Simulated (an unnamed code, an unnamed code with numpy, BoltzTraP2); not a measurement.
Records of electronic-structure calculations.

### What limits the mobility in KLuO2 (invented, CuAu-ordered zincblende type)

The structure is tetragonal, space group P-4m2 (No. 115). Conventional cell: a = 3.486 Å, b = 3.486 Å, c = 6.002 Å, α = 90.00°, β = 90.00°, γ = 90.00°. Nearest to K lie 4 O at 2.56 Å. Lu has 4 O at 2.07 Å nearest. Nearest to O lie 2 Lu at 2.07 Å and 2 K at 2.56 Å. Farther neighbours and most contacts between anions are not listed.

```yaml
method: DFT LDA, scalar-relativistic, plane waves, PAW
program: the unnamed code and the unnamed code with numpy post-processing
settings_of_one_run: cutoff 420 eV, 8×8×4 k-mesh, fixed occupations
cost: 3 runs, 2.3 min in all on 2 threads of AMD EPYC 9R45, shared host (the runs of this entry)
notes: The structure was built from a prototype and need not be the compound’s stable phase. The continuum model cannot tell whether a carrier traps itself on a few atoms, as holes do in many halides and oxides. Two models stand side by side: the polaron model dresses the carrier and counts polar modes alone, while the relaxation-time model keeps the bare mass and adds acoustic and impurity scattering, so their mobilities need not agree. Hellwarth’s formula also reads low where kT is well under the phonon energy, by about 3kT/2ħω. These are closed-form models on parabolic, isotropic bands, good for trends. They leave out intervalley, optical deformation and piezoelectric scattering, so where polar coupling is weak the mobilities can be several times too high, for holes up to ten times. Semilocal functionals usually give gaps that are too small, and light masses that are too light along with them. Spin–orbit coupling is left out, which can shift and split bands of the heavier elements. The structure was built on a prototype and is not known to exist; its stability against other structures was not tested.
electron_polaron: α = 1.37, binding 92.9 meV, Hellwarth mobility (polar modes) 58.4 cm²/Vs at 300 K
hole_polaron: α = 3.82, binding 269 meV, Hellwarth mobility (polar modes) 1.8 cm²/Vs at 300 K
electron_mobility_model_300_k_1e17_cm_minus3: 129 cm²/Vs
```

The relaxation-time mobilities include in-scattering, computed again from the inputs after a first pass without it. Both carriers couple with intermediate strength, and form large polarons of raised mass.

[Launcher and loader lines and one remark on files are left out of these logs.]

[Logs are printed without paths, hosts, clocks, repeated set-up lines and the standing remarks that a program may print on its own settings, such as how far it seeks lower states.]

[Hosts, paths, dates, database ids (printed as entryN), source tags and the programs' standing remarks are cut or masked in the printed files.]
